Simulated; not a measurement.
# Stretching the linear Mg-F chain

Aim: how do moment and conductance of the linear Mg-F chain follow its length?

Main program and level: unnamed code; DFT PBE, plane waves, PAW; relaxation of a chain's period, in the first sound run; inputs show where later runs differ.

### 1. Set-up

The cell holds 2 atoms: 1 Mg and 1 F. Cell: a = 7.500 Å, b = 7.500 Å, c = 3.841 Å, α = 90.0°, β = 90.0°, γ = 90.0°. Vacuum lies along a and b. The structure's axis is c.

As a file:

```cif
data_structure
_symmetry_space_group_name_H-M 'P 1'
_symmetry_Int_Tables_number 1
_cell_length_a 7.5000
_cell_length_b 7.5000
_cell_length_c 3.8412
_cell_angle_alpha 90.000
_cell_angle_beta 90.000
_cell_angle_gamma 90.000
_cell_volume 216.07
loop_
_atom_site_label
_atom_site_type_symbol
_atom_site_fract_x
_atom_site_fract_y
_atom_site_fract_z
_atom_site_occupancy
Mg1 Mg 0.50000 0.50000 0.00000 1
F2 F 0.50000 0.50000 0.50000 1
```

### 2. The relaxed wire

Band widths follow the bond lengths, so the chain is relaxed first. The atoms and the third cell vector are free; the box across stays fixed as vacuum. Moments are seeded so that a magnetic state can form if it lies lower. A Fermi-Dirac smearing is set since the result may be a metal. The pressure printed is a third of the stress's trace over the whole box, vacuum included; only the stress along the axis is relaxed.

input.yaml reads:

```yaml
crystal:
  lattice:
    - [7.5, 0.0, 0.0]
    - [0.0, 7.5, 0.0]
    - [0.0, 0.0, 3.8412]
  atoms:
    - { symbol: Mg, position: [0.5, 0.5, 0.0], spin: 0.5 }
    - { symbol: F, position: [0.5, 0.5, 0.5] }
magnetization:
  spin_polarized: true
kpoints:
  mp_grid: { grid: [1, 1, 21] }
scf:
  occupations: { method: fermi_dirac, width: 0.05 }
hamiltonian:
  xc: pbe
relax:
  cell: { fix: [a, b, alpha, beta, gamma] }
  max_steps: 60
```

The run is started by

```
$ dft run input.yaml --threads 4 --pin off --max-ram 8192MiB --backend cpu --events-out ev --progress --plain --runs-dir out
```

Numbers of over 12 decimals in the logs are rounded to 6 here.

The log of the run:

```text
Engine: dft, aarch64-unknown-linux-gnu
Pseudopotentials: kind: paw
Pseudopotential: Mg, paw, valence charge 10, recommended cutoff 420 eV (normal), Mg.paw
Pseudopotential: F, paw, valence charge 7, recommended cutoff 420 eV (normal), F.paw
Functional definition: PBE
  parameter kappa = 0.804
  parameter beta = 0.066725
  exchange = pbe_x(kappa = kappa, mu = beta*pi^2/3)
  correlation = pbe_c(beta = beta)
Crystal: 2 atoms, lattice volume = 216.067 Å³
Basis set: ecut = 420 eV, 4213 PW (Γ), exchange–correlation on 108×108×54 points (8 copies of the dense FFT grid, shifted against one another)
Bands: 13, of which v1, the nominal top of the filled ones, is band 9 counted from 1 (8 counted from 0)
Symmetry: 16 space group operations
Space group: P4/mmm (ITA 123), of the structure as read, at distance tolerance 6.0e-5 Å
Magnetic group: BNS 123.339 (UNI 999), of the structure as read, at distance tolerance 6.0e-5 Å
k-points: 11 of 21
Non-local potential: Mg, projectors of the file, l = 0: 3, l = 1: 2, l = 2: 1
Non-local potential: F, projectors of the file, l = 0: 2, l = 1: 2, l = 2: 1
PAW form: soft (Blöchl's): semilocal exchange-correlation on the pseudo side does not see the compensation charge
PAW one-centre angular grid: Mg, 110 points (default); XC on 64 Gauss nodes
PAW one-centre angular grid: F, 110 points (default); XC on 64 Gauss nodes
Initial density: superposition of atomic densities (neutral atoms: chi_scale 0, normalization atom)
Starting moments: Σ|m| = 0.5 μB on 1 of 2 sites
Initial wavefunctions: pseudopotential atomic-orbital guess
Functional: x = pbe(κ = 0.804, μ = 0.219515), c = pbe(β = 0.066725)
SCF iter   1: F=—  HF=-2733.981105 eV  |F-HF|=—  |Δ(HF+E_count)|=         —  Δρ=2.62e-2 (↑2.62e-2 ↓2.52e-2)  dr2=3.71e0  dr2_m=5.08e-1  M=0.044 μB ∫|m|=0.048 μB  β_m=0.30  ethr=3.10e-3  ⟨swp⟩=5.7  Hψ=1670  notcnv=0
preconditioner: auto → none  [metal: Δε(μ)=0.131 eV  Ē_g=11.819 eV  σ=0.050 eV  W_gap=0.45  n_scr=14 (ndim 8)  ℏωp=6.7 eV  f_vac=0.663  D(μ)=0.81/eV (n_scr^D=0)  sad-step TF]
SCF iter   2: F=—  HF=-2733.105536 eV  |F-HF|=—  |Δ(HF+E_count)|=   8.76e-1  Δρ=1.42e-2 (↑1.42e-2 ↓1.34e-2)  dr2=9.66e-1  dr2_m=2.54e-1  M=0.035 μB ∫|m|=0.039 μB  β_m=0.30  ethr=3.10e-3  ⟨swp⟩=2.3  Hψ=648  notcnv=0
SCF iter   3: F=—  HF=-2732.835098 eV  |F-HF|=—  |Δ(HF+E_count)|=   2.70e-1  Δρ=9.85e-3 (↑9.85e-3 ↓9.73e-3)  dr2=1.61e-1  dr2_m=1.28e-1  M=0.027 μB ∫|m|=0.031 μB  β_m=0.30  ethr=3.10e-3  ⟨swp⟩=2.3  Hψ=490  notcnv=0
SCF iter   4: F=—  HF=-2732.795107 eV  |F-HF|=—  |Δ(HF+E_count)|=   4.00e-2  Δρ=5.88e-3 (↑5.83e-3 ↓5.88e-3)  dr2=1.64e-2  dr2_m=6.38e-2  M=0.022 μB ∫|m|=0.024 μB  β_m=0.30  ethr=9.44e-4  ⟨swp⟩=2.1  Hψ=582  notcnv=0
SCF iter   5: F=—  HF=-2732.797842 eV  |F-HF|=—  |Δ(HF+E_count)|=   2.73e-3  Δρ=4.09e-3 (↑3.97e-3 ↓4.09e-3)  dr2=9.03e-4  dr2_m=3.20e-2  M=0.017 μB ∫|m|=0.019 μB  β_m=0.30  ethr=9.67e-5  ⟨swp⟩=2.0  Hψ=461  notcnv=0
SCF iter   6: F=—  HF=-2732.801409 eV  |F-HF|=—  |Δ(HF+E_count)|=   3.57e-3  Δρ=2.92e-3 (↑2.92e-3 ↓2.82e-3)  dr2=1.65e-3  dr2_m=1.60e-2  M=0.014 μB ∫|m|=0.016 μB  β_m=0.30  ethr=5.31e-6  ⟨swp⟩=2.0  Hψ=613  notcnv=0
Mixer restart at iter 6: flushing history
spin-set hold released at iteration 6 (site moments contracting): the magnetisation degrees of freedom join the quasi-Newton model from the next iteration; the mixer history was flushed
SCF iter   7: F=—  HF=-2732.802442 eV  |F-HF|=—  |Δ(HF+E_count)|=   1.03e-3  Δρ=2.03e-3 (↑2.03e-3 ↓2.00e-3)  dr2=3.75e-5  dr2_m=8.03e-3  M=0.012 μB ∫|m|=0.013 μB  β_m=0.61  ethr=5.31e-6  ⟨swp⟩=2.0  Hψ=379  notcnv=0
SCF iter   8: F=—  HF=-2732.805401 eV  |F-HF|=—  |Δ(HF+E_count)|=   2.96e-3  Δρ=9.89e-4 (↑9.89e-4 ↓9.55e-4)  dr2=5.06e-3  dr2_m=8.08e-5  M=0.005 μB ∫|m|=0.005 μB  β_m=0.48  ethr=2.21e-7  ⟨swp⟩=3.0  Hψ=578  notcnv=0
SCF iter   9: F=—  HF=-2732.803995 eV  |F-HF|=—  |Δ(HF+E_count)|=   1.41e-3  Δρ=3.10e-5 (↑3.10e-5 ↓2.73e-5)  dr2=4.85e-7  dr2_m=1.41e-6  M=0.003 μB ∫|m|=0.003 μB  β_m=0.67  ethr=2.21e-7  ⟨swp⟩=3.0  Hψ=553  notcnv=0
SCF iter  10: F=—  HF=-2732.804218 eV  |F-HF|=—  |Δ(HF+E_count)|=   2.23e-4  Δρ=1.51e-5 (↑1.51e-5 ↓1.44e-5)  dr2=3.66e-8  dr2_m=3.99e-7  M=0.002 μB ∫|m|=0.002 μB  β_m=0.83  ethr=5.88e-10  ⟨swp⟩=5.0  Hψ=1031  notcnv=0
SCF iter  11: F=—  HF=-2732.804222 eV  |F-HF|=—  |Δ(HF+E_count)|=   4.07e-6  Δρ=4.65e-6 (↑4.53e-6 ↓4.65e-6)  dr2=9.15e-9  dr2_m=3.67e-8  M=0.001 μB ∫|m|=0.001 μB  β_m=0.89  ethr=2.16e-10  ⟨swp⟩=4.5  Hψ=932  notcnv=0
SCF iter  12: F=—  HF=-2732.804223 eV  |F-HF|=—  |Δ(HF+E_count)|=   4.03e-7  Δρ=1.64e-6 (↑1.64e-6 ↓1.63e-6)  dr2=1.21e-9  dr2_m=4.65e-9  M=0.000 μB ∫|m|=0.000 μB  β_m=0.95  ethr=5.38e-11  ⟨swp⟩=3.8  Hψ=805  notcnv=0
SCF iter  13: F=—  HF=-2732.804223 eV  |F-HF|=—  |Δ(HF+E_count)|=   5.35e-8  Δρ=3.94e-7 (↑3.82e-7 ↓3.94e-7)  dr2=1.83e-10  dr2_m=2.03e-10  M=0.000 μB ∫|m|=0.000 μB  β_m=0.91  ethr=7.10e-12  ⟨swp⟩=3.5  Hψ=753  notcnv=0
SCF iter  14: F=-2732.804223 eV  HF=-2732.804223 eV  |F-HF|=1.64e-11  |Δ(HF+E_count)|=   1.57e-9  Δρ=9.10e-8 (↑9.10e-8 ↓8.94e-8)  dr2=5.89e-12  dr2_m=9.97e-12  M=0.000 μB ∫|m|=0.000 μB  ethr=1.07e-12  ⟨swp⟩=2.8  Hψ=645  notcnv=0
WARN: the starting moments were not kept: the SCF closed with an absolute magnetisation of 2.9e-6 μB, where they sum to 0.5 μB in size (1 site). That is at most 0.1 of that sum. Measured as dr2_m measures the in/out step, that magnetisation stands 1.7e-12 eV from none, at or under the dr2_threshold of 1.0e-7 eV: it is no larger than a step whose dr2_m would equal this threshold. The system may hold no moment; this SC [...]
SCF 1 converged in 14 iterations: F = -2732.804223 eV  dr2 = 5.89e-12
  greatest PAW one-centre occupation: 1.000 electrons in one spin orbital (limit 2), on the Mg atom at site 0 (counted from 0), in its partial waves of l = 0
relax step   1: F+E_penalty+E_count = -2732.80422285 eV  Δ(F+E_penalty+E_count) = +0.000e0 eV  max|allowed force component| = 9.466e-30 eV/Å  Δτ_max = 0.0000 Å  P = -0.507 GPa  Ω = 216.067 Å³  fix = [a, b, alpha, beta, gamma]  reactions: a -0.309, b -0.309 GPa  (14 SCF iters, dr2 threshold 1.00e-7 eV, accepted)
Crystal: 2 atoms, lattice volume = 214.976 Å³
Basis set: ecut = 420 eV, 4197 PW (Γ), exchange–correlation on 108×108×54 points (8 copies of the dense FFT grid, shifted against one another)
Initial density: handed on by an earlier stage of this run
Starting moments: Σ|m| = 0.5 μB on 1 of 2 sites; this step starts from the density that it was given
Initial wavefunctions: those handed on with the density
[...]
preconditioner: auto → none  [insulator: Δε(μ)=0.268 eV  Ē_g=9.209 eV  σ=0.050 eV  W_gap=0.73  n_scr=14 (ndim 8)  ℏωp=6.7 eV  f_vac=0.656  D(μ)=0.79/eV (n_scr^D=0)  ε∞_Penn≈1.5]
SCF iter   2: F=—  HF=-2732.816617 eV  |F-HF|=—  |Δ(HF+E_count)|=   3.55e-4  Δρ=2.58e-4 (↑2.58e-4 ↓2.26e-4)  dr2=1.78e-4  dr2_m=3.91e-5  M=0.000 μB ∫|m|=0.001 μB  β_m=0.35  ethr=9.29e-6  ⟨swp⟩=2.0  Hψ=356  notcnv=0
SCF iter   3: F=—  HF=-2732.816607 eV  |F-HF|=—  |Δ(HF+E_count)|=   1.09e-5  Δρ=1.49e-4 (↑1.49e-4 ↓1.26e-4)  dr2=5.98e-5  dr2_m=1.39e-5  M=0.000 μB ∫|m|=0.000 μB  β_m=0.53  ethr=1.05e-6  ⟨swp⟩=1.0  Hψ=286  notcnv=0
SCF iter   4: F=—  HF=-2732.816611 eV  |F-HF|=—  |Δ(HF+E_count)|=   4.46e-6  Δρ=1.27e-5 (↑1.27e-5 ↓1.22e-5)  dr2=3.66e-7  dr2_m=6.48e-8  M=0.000 μB ∫|m|=0.000 μB  β_m=0.73  ethr=3.52e-7  ⟨swp⟩=2.4  Hψ=447  notcnv=0
iter 5 did not close the SCF: its close was put off for a magnetic moment that had not settled (scf_convergence_deferred on its scf_iter line)
SCF iter   5: F=-2732.816611 eV  HF=-2732.816611 eV  |F-HF|=8.99e-9  |Δ(HF+E_count)|=   2.04e-7  Δρ=1.38e-6 (↑1.17e-6 ↓1.38e-6)  dr2=4.27e-9  dr2_m=2.25e-9  M=0.000 μB ∫|m|=0.000 μB  β_m=0.75  ethr=1.18e-9  ⟨swp⟩=4.1  Hψ=852  notcnv=0
iter 6 did not close the SCF: its close was put off for a magnetic moment that had not settled (scf_convergence_deferred on its scf_iter line)
SCF iter   6: F=-2732.816611 eV  HF=-2732.816611 eV  |F-HF|=5.25e-10  |Δ(HF+E_count)|=   1.02e-8  Δρ=3.43e-7 (↑2.42e-7 ↓3.43e-7)  dr2=1.30e-10  dr2_m=1.38e-10  M=0.000 μB ∫|m|=0.000 μB  β_m=0.88  ethr=2.51e-11  ⟨swp⟩=1.3  Hψ=843  notcnv=0
SCF iter   7: F=-2732.816611 eV  HF=-2732.816611 eV  |F-HF|=1.91e-11  |Δ(HF+E_count)|=  6.97e-10  Δρ=6.11e-8 (↑5.38e-8 ↓6.11e-8)  dr2=3.36e-12  dr2_m=5.40e-12  M=0.000 μB ∫|m|=0.000 μB  ethr=1.00e-12  ⟨swp⟩=1.0  Hψ=847  notcnv=0
the starting moments were not kept: the SCF closed with an absolute magnetisation of 5.1e-6 μB, where they sum to 0.5 μB in size (1 site). That is at most 0.1 of that sum. Measured as dr2_m measures the in/out step, that magnetisation stands 1.3e-12 eV from none, at or under the dr2_threshold of 2.0e-7 eV: it is no larger than a step whose dr2_m would equal this threshold.
SCF 3 converged in 7 iterations: F = -2732.816611 eV  dr2 = 3.36e-12
relax step   3: F+E_penalty+E_count = -2732.81661124 eV  Δ(F+E_penalty+E_count) = -6.717e-3 eV  max|allowed force component| = 1.830e-28 eV/Å  Δτ_max = 0.0000 Å  P = -0.191 GPa  Ω = 211.952 Å³  energy of the carried Pulay correction = +1.243e-3 eV  fix = [a, b, alpha, beta, gamma]  reactions: a -0.320, b -0.320 GPa  (7 SCF iters, dr2 threshold 2.00e-7 eV, accepted)
[...]
relax step   4: F+E_penalty+E_count = -2732.81658054 eV  Δ(F+E_penalty+E_count) = +3.070e-5 eV  max|allowed force component| = 6.311e-30 eV/Å  Δτ_max = 0.0000 Å  P = -0.214 GPa  Ω = 212.228 Å³  energy of the carried Pulay correction = +1.159e-3 eV  fix = [a, b, alpha, beta, gamma]  reactions: a -0.319, b -0.319 GPa  (6 SCF iters, dr2 threshold 1.11e-8 eV, accepted)
Initial wavefunctions: pseudopotential atomic-orbital guess (no wavefunctions were taken with the density)
iter 1 solved again at ethr=9.29e-8 eV; its pass at ethr=3.10e-3 eV (dr2=1.58e-5 eV) is discarded
SCF iter   1: F=—  HF=-2732.815598 eV  |F-HF|=—  |Δ(HF+E_count)|=         —  Δρ=2.77e-5 (↑2.77e-5 ↓2.76e-5)  dr2=8.96e-7  dr2_m=1.26e-12  M=-0.000 μB ∫|m|=0.000 μB  β_m=0.30  ethr=9.29e-8  ⟨swp⟩=3.1  Hψ=2590  notcnv=0
preconditioner: auto → none  [insulator: Δε(μ)=0.269 eV  Ē_g=9.159 eV  σ=0.050 eV  W_gap=0.73  n_scr=14 (ndim 8)  ℏωp=6.7 eV  f_vac=0.653  D(μ)=0.79/eV (n_scr^D=0)  ε∞_Penn≈1.5]
SCF iter   2: F=—  HF=-2732.815599 eV  |F-HF|=—  |Δ(HF+E_count)|=   6.05e-7  Δρ=1.72e-5 (↑1.72e-5 ↓1.72e-5)  dr2=3.16e-7  dr2_m=7.32e-13  M=-0.000 μB ∫|m|=0.000 μB  β_m=0.45  ethr=5.27e-9  ⟨swp⟩=2.0  Hψ=360  notcnv=0
SCF iter   3: F=—  HF=-2732.815600 eV  |F-HF|=—  |Δ(HF+E_count)|=   6.77e-7  Δρ=6.90e-6 (↑6.90e-6 ↓6.89e-6)  dr2=6.17e-8  dr2_m=1.78e-13  M=-0.000 μB ∫|m|=0.000 μB  β_m=0.47  ethr=1.86e-9  ⟨swp⟩=2.3  Hψ=368  notcnv=0
SCF iter   4: F=—  HF=-2732.815600 eV  |F-HF|=—  |Δ(HF+E_count)|=   1.12e-7  Δρ=6.76e-7 (↑6.74e-7 ↓6.76e-7)  dr2=9.53e-10  dr2_m=1.72e-14  M=-0.000 μB ∫|m|=0.000 μB  β_m=0.68  ethr=3.63e-10  ⟨swp⟩=2.0  Hψ=386  notcnv=0
SCF iter   5: F=-2732.815600 eV  HF=-2732.815600 eV  |F-HF|=1.05e-11  |Δ(HF+E_count)|=   6.23e-9  Δρ=5.03e-8 (↑4.98e-8 ↓5.03e-8)  dr2=6.68e-12  dr2_m=3.18e-15  M=-0.000 μB ∫|m|=0.000 μB  ethr=1.00e-12  ⟨swp⟩=4.6  Hψ=1370  notcnv=0
the starting moments were not kept: the SCF closed with an absolute magnetisation of 1.2e-7 μB, where they sum to 0.5 μB in size (1 site). That is at most 0.1 of that sum. Measured as dr2_m measures the in/out step, that magnetisation stands 7.7e-16 eV from none, at or under the dr2_threshold of 2.0e-11 eV: it is no larger than a step whose dr2_m would equal this threshold.
SCF 5 converged in 5 iterations: F = -2732.815600 eV  dr2 = 6.68e-12
relax step   5: F+E_penalty+E_count = -2732.81559983 eV  Δ(F+E_penalty+E_count) = +9.807e-4 eV  max|allowed force component| = 1.262e-29 eV/Å  Δτ_max = 0.0000 Å  P = -0.225 GPa  Ω = 212.228 Å³  fix = [a, b, alpha, beta, gamma]  reactions: a -0.327, b -0.327 GPa  stress off target by 2.13e-2 GPa on what of the cell is left free  SCF on the basis re-selected at this cell (its energy is not comparable with the rows above)  (5 SCF iters)
basis re-selected at this cell: Δ(F+E_penalty+E_count) = +9.807e-4 eV, ΔP = -0.011 GPa vs the last step (what re-selecting the basis moved, of the pressure what is left beyond the Pulay correction that the steps carried, after the strain that the cell walked since its last selection, with what the two solves' SCF thresholds leave and, on support functions, any second-order correction that the steps lacked; it is no m [...]
SCF converged after 5 iterations
Magnetization: -0.0000 μB (8.5000 up, 8.5000 down)
Absolute magnetization: 0.0000 μB (∫|ρ↑−ρ↓|, with the PAW one-centre terms)
Spin contamination: 0.0000 ħ² per cell (⟨S²⟩ above its minimum at these occupations)
Per-site moments (μB) at R_I (Å): [(-7.025890915655347e-9, 0.778168), (5.112398512836563e-9, 0.778168)]
Free energy (F): -2732.815600 eV
Harris-Foulkes:  -2732.815600 eV  (|F-HF|=1.05e-11)
Internal energy: -2732.809264 eV  (E = F + TS)
E sigma→0 (E₀):  -2732.812432 eV
Entropy (-TS):   -0.006336 eV (-3.168 meV/atom)
Fermi energy:    -1.840351 eV
--- Per-component energies (eV) ---
  E_band       = -544.703641
  E_kinetic    = 280.795973
  E_local      = -4252.723241  (includes V_loc(G=0)·N_el)
  E_nonlocal   = 169.063919
  E_hartree    = 1745.384872
  E_xc         = -106.889732
  E_vxc        = -137.072173  (∫ρ·V_xc dr)
  E_paw        = -493.601455  (= ΣΔE_a)
  E_vpaw       = -95.539806  (= ΣTr[D̂ρ^β])
  E_aug_tail   = 0.002052  (compensation charges beyond the density's cutoff)
  E_ewald      = -74.841654
  E_smearing   = -0.006336  (= −TS)
  E_closure    = 0.000000  (closes the sum)
  Σ components = -2732.815600   (vs F -2732.815600, Δ=0.00e0)
--- Forces (eV/Å), atoms counted from 1 ---
  atom   1  Mg     0.00000000    -0.00000000     0.00000000
  atom   2  F      0.00000000     0.00000000     0.00000000
  max |Σ_I F_I| component: 1.01e-28 eV/Å
--- Stress (GPa, compression-positive) ---
       -0.326869       0.000000       0.000000
        0.000000      -0.326869       0.000000
        0.000000       0.000000      -0.021304
  P = ⅓ Tr σ = -0.2250 GPa (-2.250 kbar)
--- Relaxed structure (4 steps of the walk, 4 accepted, 1 SCFs on fresh bases) ---
  F+E_penalty+E_count = -2732.81559983 eV   max|allowed force component| = 1.262e-29 eV/Å   (the final SCF, on the basis selected at the relaxed cell)
  cell:  # Å, volume = 212.2277 Å³
    - [7.5, 0.0, 0.0]
    - [0.0, 7.5, 0.0]
    - [0.0, 0.0, 3.772937]
  atoms:
    - { symbol: Mg, position: [0.5, 0.5, 0.0] }
    - { symbol: F, position: [0.5, 0.5, 0.5] }
```

The job ended after 12 s (4 threads of Arm Neoverse N1, shared host; peak memory 0.43 GiB).

Step by step:

| step | energy less that of the first step (eV) | largest force component (eV/Å) | pressure (GPa) | volume (Å³) |
| --- | --- | --- | --- | --- |
| 1 | 0.0000 | 0.0000 | -0.51 | 216.07 |
| 2 | -0.0057 | 0.0000 | -0.43 | 214.98 |
| 3 | -0.0124 | 0.0000 | -0.19 | 211.95 |
| 4 | -0.0124 | 0.0000 | -0.21 | 212.23 |
| 5* | -0.0114 | 0.0000 | -0.23 | 212.23 |

Relaxation steps marked * repeat the geometry before them on a plane-wave basis chosen anew for their cell, so energy and pressure can jump there.

The run keeps the 16 symmetry operations that it works with, so distortions that break them were not tested.

| cell as run | before | after | change |
| --- | --- | --- | --- |
| c (Å) | 3.841 | 3.773 | -1.8 % |

Final coordinates:

```cif
data_structure
_symmetry_space_group_name_H-M 'P 1'
_symmetry_Int_Tables_number 1
_cell_length_a 7.5000
_cell_length_b 7.5000
_cell_length_c 3.7729
_cell_angle_alpha 90.000
_cell_angle_beta 90.000
_cell_angle_gamma 90.000
_cell_volume 212.23
loop_
_atom_site_label
_atom_site_type_symbol
_atom_site_fract_x
_atom_site_fract_y
_atom_site_fract_z
_atom_site_occupancy
Mg1 Mg 0.50000 0.50000 0.00000 1
F2 F 0.50000 0.50000 0.50000 1
```

This step gave:

```yaml
energy_at_zero_smearing: -2732.8124 eV
cell_length_along_the_wire: 3.773 Å
```

The cell's length comes to 3.773 Å with no moment.

[end of part 1 of 3]

[Logs are printed without paths, hosts, clocks, repeated set-up lines and the standing remarks that a program may print on its own settings, such as how far it seeks lower states.]

[Hosts, paths, dates, database ids (printed as entryN), source tags and the programs' standing remarks are cut or masked in the printed files.]
